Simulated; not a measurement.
Entries from a set of simulations; values are calculated unless marked as measured.

```
A hypothetical structure for YAl2As2
1.0
     4.44690    0.00000    0.00000
    -2.22345    3.85113    0.00000
     0.00000    0.00000    6.15602
Y As Al
1 2 2
Direct
  0.00000 0.00000 0.00000
  0.66667 0.33333 0.73100
  0.33333 0.66667 0.26900
  0.66667 0.33333 0.32515
  0.33333 0.66667 0.67485
# method: DFT, r2SCAN, plane-wave PAW, files of the set soft_1, scalar-relativistic, no spin, cell and ions relaxed at zero pressure; PAW set soft_1
# program: unnamed code
# settings: cutoff 500 eV, 7×7×4 k-mesh, Fermi-Dirac occupations, smearing width 0.05 eV, PAW set soft 1
# cost: 1 run, 29 s in all on 4 threads of Arm Neoverse V2, shared host (the runs of this entry)
# space group, relaxed: P-3m1
# conventional cell: a = 4.447, b = 4.447, c = 6.156 Å; α = 90.0°, β = 90.0°, γ = 120.0°
# volume per atom: 21.09 Å³ (guess 23.39)
```

[Logs are printed without paths, hosts, clocks, repeated set-up lines and the standing remarks that a program may print on its own settings, such as how far it seeks lower states.]

[Hosts, paths, dates, database ids (printed as entryN), source tags and the programs' standing remarks are cut or masked in the printed files.]
